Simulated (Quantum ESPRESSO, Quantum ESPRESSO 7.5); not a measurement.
# 2H-MoSe2, 2 layers, AA' stacking, stepped through the field along the normal

Wanted: a table for 2H-MoSe2, 2 layers, AA' stacking against the field along the normal, and what can be fitted to it.

Program: Quantum ESPRESSO 7.5. Level of theory: plane-wave DFT, PBE, GBRV ultrasoft pseudopotentials (geometry by pw.x at PBE-D3(BJ), GBRV ultrasoft). Results are calculated unless marked as measured.

## Step 1: Starting point

The cell holds 6 atoms: 4 Se and 2 Mo. Cell: a = 3.320 Å, b = 3.320 Å, c = 27.262 Å, α = 90.0°, β = 90.0°, γ = 120.0°. It derives from MoSe2. Vacuum lies along c.

Set-up: Cell and atoms are relaxed without a field with a D3(BJ) correction and then held. Sawtooth field with dipole correction, 17 Å of vacuum in the starting cell, Fermi-Dirac smearing of 0.002 Ry; bands along a path at each field.

Members -0.05, 0.1, -0.1, 0.2, -0.2, 0.3 and -0.3 took the same steps and show in the table alone.

## Step 2: Relaxing cell and ions of the reference

What the set-up leaves free in this member is relaxed.

The input, ref.relax.in:

```
&control
  prefix = 'ref.relax'
  outdir = './out'
  pseudo_dir = './pseudo'
  nstep = 80
  forc_conv_thr = 0.0004
  calculation = 'vc-relax'
  etot_conv_thr = 1e-06
/
&system
  ibrav = 0
  nat = 6
  ntyp = 2
  ecutwfc = 50
  ecutrho = 250
  vdw_corr = 'grimme-d3'
  dftd3_version = 4
  occupations = 'smearing'
  smearing = 'fd'
  degauss = 0.004
/
&electrons
  conv_thr = 1e-09
  mixing_beta = 0.4
  electron_maxstep = 120
  mixing_mode = 'plain'
/
&ions
/
&cell
  cell_dofree = '2Dxy'
  press_conv_thr = 0.3
/
ATOMIC_SPECIES
  Se  78.9710  se_pbe_v1.uspp.F.UPF
  Mo  95.9500  mo_pbe_v1.uspp.F.UPF
CELL_PARAMETERS angstrom
  3.32000000000000 0.00000000000000 0.00000000000000
  -1.66000000000000 2.87520434056434 0.00000000000000
  0.00000000000000 0.00000000000000 27.26212734710064
ATOMIC_POSITIONS crystal
  Se  0.333333333300 0.666666666700 0.311787847360
  Mo  0.000000000000 0.000000000000 0.376549185105
  Se  0.333333333300 0.666666666700 0.441310522850
  Se  0.000000000000 0.000000000000 0.558689477150
  Mo  0.333333333300 0.666666666700 0.623450814895
  Se  0.000000000000 0.000000000000 0.688212152640
K_POINTS automatic
  12 12 1 0 0 0
```

Run with:

```
$ OMP_NUM_THREADS=1 mpirun -n 4 pw.x -nk 4 -in ref.relax.in > ref.relax.out
```

What it wrote:

```text
Program PWSCF v.7.5 starts
[citation notice left out]

     Parallel version (MPI & OpenMP), running on       4 processor cores
     Number of MPI processes:                 4
     Threads/MPI process:                     1

     MPI processes distributed on     1 nodes
[...]
Current dimensions of program PWSCF are:
     Max number of different atomic species (ntypx) = 10
     Max number of k-points (npk) =  40000
     Max angular momentum in pseudopotentials (lmaxx) =  4
     Message from routine setup:
     using ibrav=0 with symmetry is DISCOURAGED, use correct ibrav instead

     K-points division:     npool     =       4
     Subspace diagonalization in iterative solution of the eigenvalue problem:
     a serial algorithm will be used

     G-vector sticks info
     --------------------
     sticks:   dense  smooth     PW     G-vecs:    dense   smooth      PW
     Sum         673     547    163               117223    83853   13825

     Using Slab Decomposition

     bravais-lattice index     =            0
     lattice parameter (alat)  =       6.2739  a.u.
     unit-cell volume          =    1756.1562 (a.u.)^3
     number of atoms/cell      =            6
     number of atomic types    =            2
     number of electrons       =        52.00
     number of Kohn-Sham states=           31
     kinetic-energy cutoff     =      50.0000  Ry
     charge density cutoff     =     250.0000  Ry
     scf convergence threshold =      1.0E-09
     mixing beta               =       0.4000
     number of iterations used =            8  plain     mixing
     energy convergence thresh.=      1.0E-06
     force convergence thresh. =      4.0E-04
     press convergence thresh. =      3.0E-01
     Exchange-correlation= SLA  PW   PBE  PBE
                           (   1   4   3   4   0   0   0)
     nstep                     =           80

     celldm(1)=   6.273891  celldm(2)=   0.000000  celldm(3)=   0.000000
     celldm(4)=   0.000000  celldm(5)=   0.000000  celldm(6)=   0.000000

     crystal axes: (cart. coord. in units of alat)
               a(1) = (   1.000000   0.000000   0.000000 )
               a(2) = (  -0.500000   0.866025   0.000000 )
               a(3) = (   0.000000   0.000000   8.211484 )

     reciprocal axes: (cart. coord. in units 2 pi/alat)
               b(1) = (  1.000000  0.577350 -0.000000 )
               b(2) = (  0.000000  1.154701  0.000000 )
               b(3) = (  0.000000 -0.000000  0.121781 )

     PseudoPot. # 1 for Se read from file:
     ./pseudo/se_pbe_v1.uspp.F.UPF
     Pseudo is Ultrasoft + core correction, Zval =  6.0
     Generated by new atomic code, or converted to UPF format
     Using radial grid of  877 points,  6 beta functions with:
                l(1) =   0
                l(2) =   0
                l(3) =   1
                l(4) =   1
                l(5) =   2
                l(6) =   2
     Q(r) pseudized with  8 coefficients,  rinner =    1.300   1.300   1.300
                                                       1.300   1.300

     PseudoPot. # 2 for Mo read from file:
     ./pseudo/mo_pbe_v1.uspp.F.UPF
     Pseudo is Ultrasoft + core correction, Zval = 14.0
     Generated by new atomic code, or converted to UPF format
     Using radial grid of  889 points,  6 beta functions with:
                l(1) =   0
                l(2) =   0
                l(3) =   1
                l(4) =   1
                l(5) =   2
                l(6) =   2
     Q(r) pseudized with  6 coefficients,  rinner =    1.000   1.000   1.000
                                                       1.000   1.000

     atomic species   valence    mass     pseudopotential
     Se                6.00    78.97100     Se( 1.00)
     Mo               14.00    95.95000     Mo( 1.00)

     12 Sym. Ops., with inversion, found ( 6 have fractional translation)

   Cartesian axes

     site n.     atom                  positions (alat units)
         1        Se     tau(   1) = (  -0.0000000   0.5773503   2.5602410  )
         2        Mo     tau(   2) = (   0.0000000   0.0000000   3.0920277  )
         3        Se     tau(   3) = (  -0.0000000   0.5773503   3.6238144  )
         4        Se     tau(   4) = (   0.0000000   0.0000000   4.5876698  )
         5        Mo     tau(   5) = (  -0.0000000   0.5773503   5.1194565  )
         6        Se     tau(   6) = (   0.0000000   0.0000000   5.6512432  )

     --------------------------------------------
     DFT-D3 Dispersion Correction (3-body terms):
     --------------------------------------------
       Reference C6 values for interpolation:

         atom   Coordination number   C6
         Se         0.000           427.35
         Se         0.990           427.57
         Se         1.981           421.05
         Mo         0.000          1691.79
         Mo         1.942          1004.01
         Mo        11.056           674.22

       Values used:

         atom   Coordination number  R0_AB[au]  C6      C8
         Se         3.819            3.332    421.05  29958.36
         Mo         8.787            3.547    674.22  77634.20
         Se         3.926            3.332    421.05  29958.36
         Se         3.926            3.332    421.05  29958.36
         Mo         8.787            3.547    674.22  77634.20
         Se         3.819            3.332    421.05  29958.36

         Molecular C6 ( Ry / a.u.^6 ) =     17945.55

     number of k points=    19  Fermi-Dirac smearing, width (Ry)=  0.0040
                       cart. coord. in units 2pi/alat
        k(    1) = (   0.0000000   0.0000000   0.0000000), wk =   0.0138889
        k(    2) = (   0.0000000   0.0962250   0.0000000), wk =   0.0833333
        k(    3) = (   0.0000000   0.1924501   0.0000000), wk =   0.0833333
        k(    4) = (   0.0000000   0.2886751   0.0000000), wk =   0.0833333
        k(    5) = (   0.0000000   0.3849002   0.0000000), wk =   0.0833333
        k(    6) = (   0.0000000   0.4811252   0.0000000), wk =   0.0833333
        k(    7) = (   0.0000000  -0.5773503   0.0000000), wk =   0.0416667
        k(    8) = (   0.0833333   0.1443376   0.0000000), wk =   0.0833333
        k(    9) = (   0.0833333   0.2405626   0.0000000), wk =   0.1666667
        k(   10) = (   0.0833333   0.3367877   0.0000000), wk =   0.1666667
[...]
k(   19) = (   0.3333333   0.5773503   0.0000000), wk =   0.0277778

     Dense  grid:   117223 G-vectors     FFT dimensions: (  36,  36, 270)

     Smooth grid:    83853 G-vectors     FFT dimensions: (  30,  30, 240)

[...]
0.00000000   0.00000000  -0.00014904            0.00        0.00      -21.92

     Energy error            =      8.8E-03 Ry
     Gradient error          =      1.8E-02 Ry/Bohr
     Cell gradient error     =      7.3E+00 kbar

     number of scf cycles    =   3
     number of bfgs steps    =   2

     enthalpy           old  =    -453.5460310497 Ry
     enthalpy           new  =    -453.5548543611 Ry

     CASE: enthalpy          _new < enthalpy          _old

     new trust radius        =       0.0467780254 bohr
     new conv_thr            =       0.0000000004 Ry

     new unit-cell volume =   1705.04704 a.u.^3 (   252.66190 Ang^3 )
     density =      3.33725 g/cm^3

CELL_PARAMETERS (angstrom)
   3.271332549  -0.000000000   0.000000000
  -1.635666274   2.833057091   0.000000000
   0.000000000   0.000000000  27.262127347

ATOMIC_POSITIONS (crystal)
Se               0.3333333333        0.6666666667        0.3150556027
Mo              -0.0000000000       -0.0000000000        0.3766213372
Se               0.3333333333        0.6666666667        0.4382310761
Se              -0.0000000000       -0.0000000000        0.5617689239
Mo               0.3333333333        0.6666666667        0.6233786628
Se               0.0000000000       -0.0000000000        0.6849443973

[...]
NEW-OLD atomic charge density approx. for the potential
     New effective cutoffs (rho, wfc):  257.17   51.49

     negative rho (up, down):  2.661E-03 0.000E+00

     total cpu time spent up to now is      150.7 secs

     per-process dynamical memory:   132.0 Mb

[...]
!    total energy              =    -453.55650737 Ry
[...]
Total force =     0.003195     Total SCF correction =     0.000033
[...]
number of bfgs steps    =   3
[...]
new trust radius        =       0.0052578868 bohr
[...]
!    total energy              =    -453.55654657 Ry
[...]
Total force =     0.003243     Total SCF correction =     0.000002
[...]
number of bfgs steps    =   4
[...]
new trust radius        =       0.0064898836 bohr
[...]
!    total energy              =    -453.55658472 Ry
[...]
Total force =     0.003894     Total SCF correction =     0.000010
[...]
number of bfgs steps    =   5
[...]
new trust radius        =       0.0071388720 bohr
[...]
!    total energy              =    -453.55736773 Ry
[...]
Total force =     0.009547     Total SCF correction =     0.000021
[...]
number of bfgs steps    =  14
[...]
new trust radius        =       0.0909354093 bohr
[...]
Self-consistent Calculation

     iteration #  1     ecut=    50.00 Ry     beta= 0.40
     Davidson diagonalization with overlap
     ethr =  1.00E-06,  avg # of iterations = 11.1

     negative rho (up, down):  2.964E-03 0.000E+00

     total cpu time spent up to now is      685.2 secs

     total energy              =    -453.55685542 Ry
     estimated scf accuracy    <       0.00212364 Ry

[...]
iteration # 12     ecut=    50.00 Ry     beta= 0.40
[...]
negative rho (up, down):  2.923E-03 0.000E+00

[...]
End of self-consistent calculation

          k = 0.0000 0.0000 0.0000 ( 10405 PWs)   bands (ev):

   -58.7622 -58.7622 -32.9218 -32.9217 -32.7331 -32.7331 -32.7331 -32.7331
   -12.3299 -12.1718 -11.3227 -11.1040  -3.7619  -3.1711  -0.4113  -0.0876
    -0.0876  -0.0792  -0.0792   0.7469   0.9074   0.9074   0.9320   0.9320
     1.5979   2.2938   4.9471   4.9472   4.9913   4.9913   5.1785

          k = 0.0000 0.0972 0.0000 ( 10403 PWs)   bands (ev):

   -58.7606 -58.7606 -32.9180 -32.9180 -32.7513 -32.7513 -32.7373 -32.7373
   -12.2330 -12.0759 -11.2667 -11.0537  -3.6454  -3.0551  -0.5781  -0.3401
    -0.3253   0.0078   0.0197   0.2504   0.7466   0.7746   0.9630   1.2128
     1.5995   2.1864   4.7082   4.7127   4.8038   4.8701   4.9825

          k = 0.0000 0.1943 0.0000 ( 10434 PWs)   bands (ev):

   -58.7561 -58.7561 -32.9076 -32.9076 -32.8008 -32.8008 -32.7486 -32.7486
   -11.9553 -11.8019 -11.1063 -10.9105  -3.3329  -2.7514  -1.0015  -0.9456
    -0.9212  -0.4145   0.2710   0.2958   0.3689   0.4009   0.8632   1.2191
     1.5068   1.7843   4.0949   4.2962   4.4032   4.6476   4.6859

          k = 0.0000 0.2915 0.0000 ( 10448 PWs)   bands (ev):

   -58.7500 -58.7500 -32.8934 -32.8934 -32.8677 -32.8677 -32.7641 -32.7641
   -11.5371 -11.3929 -10.8658 -10.6992  -2.9841  -2.4858  -1.7281  -1.5764
    -1.4630  -1.1480  -0.0666  -0.0244   0.5222   0.6499   0.6903   0.8828
     1.2170   1.2866   3.7611   4.1292   4.2857   4.4170   4.5443

          k = 0.0000 0.3887 0.0000 ( 10478 PWs)   bands (ev):

   -58.7439 -58.7439 -32.9338 -32.9338 -32.8792 -32.8792 -32.7795 -32.7795
   -11.0554 -10.9298 -10.5929 -10.4672  -3.0650  -2.8329  -2.2747  -2.0246
    -1.8740  -1.5799  -0.4310  -0.3843   0.2022   0.5077   0.9873   1.0206
     1.0940   1.1075   3.8702   4.0565   4.1523   4.2203   4.9365

          k = 0.0000 0.4859 0.0000 ( 10490 PWs)   bands (ev):

   -58.7394 -58.7394 -32.9817 -32.9817 -32.8688 -32.8688 -32.7908 -32.7908
   -10.6386 -10.5437 -10.3626 -10.2855  -3.5480  -3.3794  -2.6987  -2.5526
    -1.9523  -1.6074  -0.6686  -0.6192   0.0596   0.2720   1.1255   1.2460
     1.2708   1.3826   3.9947   4.0427   4.1685   4.4057   5.2626

[...]
the Fermi energy is     2.8381 ev

!    total energy              =    -453.55760718 Ry
     estimated scf accuracy    <          4.5E-12 Ry
     smearing contrib. (-TS)   =      -0.00000013 Ry
     internal energy E=F+TS    =    -453.55760705 Ry

     The total energy is F=E-TS. E is the sum of the following terms:
     one-electron contribution =   -2907.71818855 Ry
     hartree contribution      =    1460.79792014 Ry
     xc contribution           =    -157.72010698 Ry
     ewald contribution        =    1151.25393549 Ry
     DFT-D3 Dispersion         =      -0.17116715 Ry

     convergence has been achieved in  12 iterations

     negative rho (up, down):  2.923E-03 0.000E+00

     Forces acting on atoms (cartesian axes, Ry/au):

     atom    1 type  1   force =    -0.00000000    0.00000000   -0.00464226
     atom    2 type  2   force =    -0.00000000   -0.00000000    0.00038810
     atom    3 type  1   force =     0.00000000    0.00000000    0.00486243
     atom    4 type  1   force =     0.00000000    0.00000000   -0.00486243
     atom    5 type  2   force =    -0.00000000   -0.00000000   -0.00038810
     atom    6 type  1   force =     0.00000000   -0.00000000    0.00464226

     Total force =     0.009523     Total SCF correction =     0.000010

     Computing stress (Cartesian axis) and pressure

     negative rho (up, down):  2.923E-03 0.000E+00
          total   stress  (Ry/bohr**3)                   (kbar)     P=        1.33
  -0.00000091  -0.00000000  -0.00000000           -0.13       -0.00       -0.00
  -0.00000000  -0.00000091  -0.00000000           -0.00       -0.13       -0.00
   0.00000000   0.00000000   0.00002886            0.00        0.00        4.25

     Energy error            =      2.4E-04 Ry
     Gradient error          =      4.9E-03 Ry/Bohr
     Cell gradient error     =      1.3E-01 kbar

     number of scf cycles    =  16
     number of bfgs steps    =  15

     enthalpy           old  =    -453.5573677330 Ry
     enthalpy           new  =    -453.5576071766 Ry

     CASE: enthalpy          _new < enthalpy          _old

     new trust radius        =       0.0270276476 bohr
     new conv_thr            =       0.0000000001 Ry

     new unit-cell volume =   1719.83602 a.u.^3 (   254.85340 Ang^3 )
     density =      3.30855 g/cm^3

CELL_PARAMETERS (angstrom)
   3.
```

Run time: 16 min. Hardware: 4 MPI ranks of Arm Neoverse V2, shared host; peak memory 1.1 GiB.

Relaxation path:

```
step  energy less that of the first step (eV)  largest force (eV/Å)  volume (Å³)
   1                                   0.0000                1.4884       260.24
   2                                  -0.1942                1.0191       257.43
   3                                  -0.3142                0.4509       254.51
   4                                  -0.3367                0.0469       252.66
   5                                  -0.3373                0.0495       252.98
   6                                  -0.3378                0.0647       253.38
   7                                  -0.3383                0.0631       253.82
   8                                  -0.3389                0.0456       254.35
   9                                  -0.3394                0.0404       254.75
  10                                  -0.3398                0.0600       254.93
  11                                  -0.3403                0.0758       255.03
  12                                  -0.3413                0.0924       255.10
  13                                  -0.3428                0.1087       255.17
  14                                  -0.3452                0.1240       255.22
  15                                  -0.3484                0.1352       255.25
  16                                  -0.3517                0.1250       255.19
  17                                  -0.3528                0.0953       254.85
  18                                  -0.3540                0.0275       254.24
  19                                  -0.3541                0.0047       254.22
  20                                  -0.3541                0.0002       254.27
  21                                  -0.3532                0.0010       254.27
```

| cell as run | before | after | change |
| --- | --- | --- | --- |
| a (Å) | 3.320 | 3.282 | -1.2 % |
| b (Å) | 3.320 | 3.282 | -1.2 % |

The atoms that moved most (Å, along periodic axes as changes of fractional coordinates times the final cell, across vacuum about the mean position):

```csv
atom,dx,dy,dz,length
Se6,0.000,0.000,-0.240,0.240
Se1,0.000,0.000,0.240,0.240
Mo2,0.000,0.000,0.149,0.149
Mo5,0.000,0.000,-0.149,0.149
Se4,0.000,0.000,-0.057,0.057
Se3,0.000,0.000,0.057,0.057
```

The relaxed structure:

```xyz
6
Lattice="3.2818 0.0000 0.0000 -1.6409 2.8421 0.0000 0.0000 0.0000 27.2621" Properties=species:S:1:pos:R:3
Se    0.0000    1.8947    8.7402
Mo    0.0000    0.0000   10.4142
Se    0.0000    1.8947   12.0884
Se    0.0000    0.0000   15.1737
Mo    0.0000    1.8947   16.8479
Se    0.0000    0.0000   18.5219
```

 The last row is no step: it is a fresh SCF in the final cell with a new plane-wave basis, +1 meV from the row before.

Numbers from this step:

| Property | Result |
| --- | --- |
| free energy | -6170.9672 eV |
| Fermi energy | 2.852 eV |

(Continued in part 2 of 4.)

[Logs are printed without paths, hosts, clocks, repeated set-up lines and the standing remarks that a program may print on its own settings, such as how far it seeks lower states.]

[Hosts, paths, dates, database ids (printed as entryN), source tags and the programs' standing remarks are cut or masked in the printed files.]

[Maps of the electrostatic potential energy from the unnamed code leave out the sawtooth potential of an applied field or a dipole correction, so their vacuum need not be flat; planar profiles and work functions include it.]
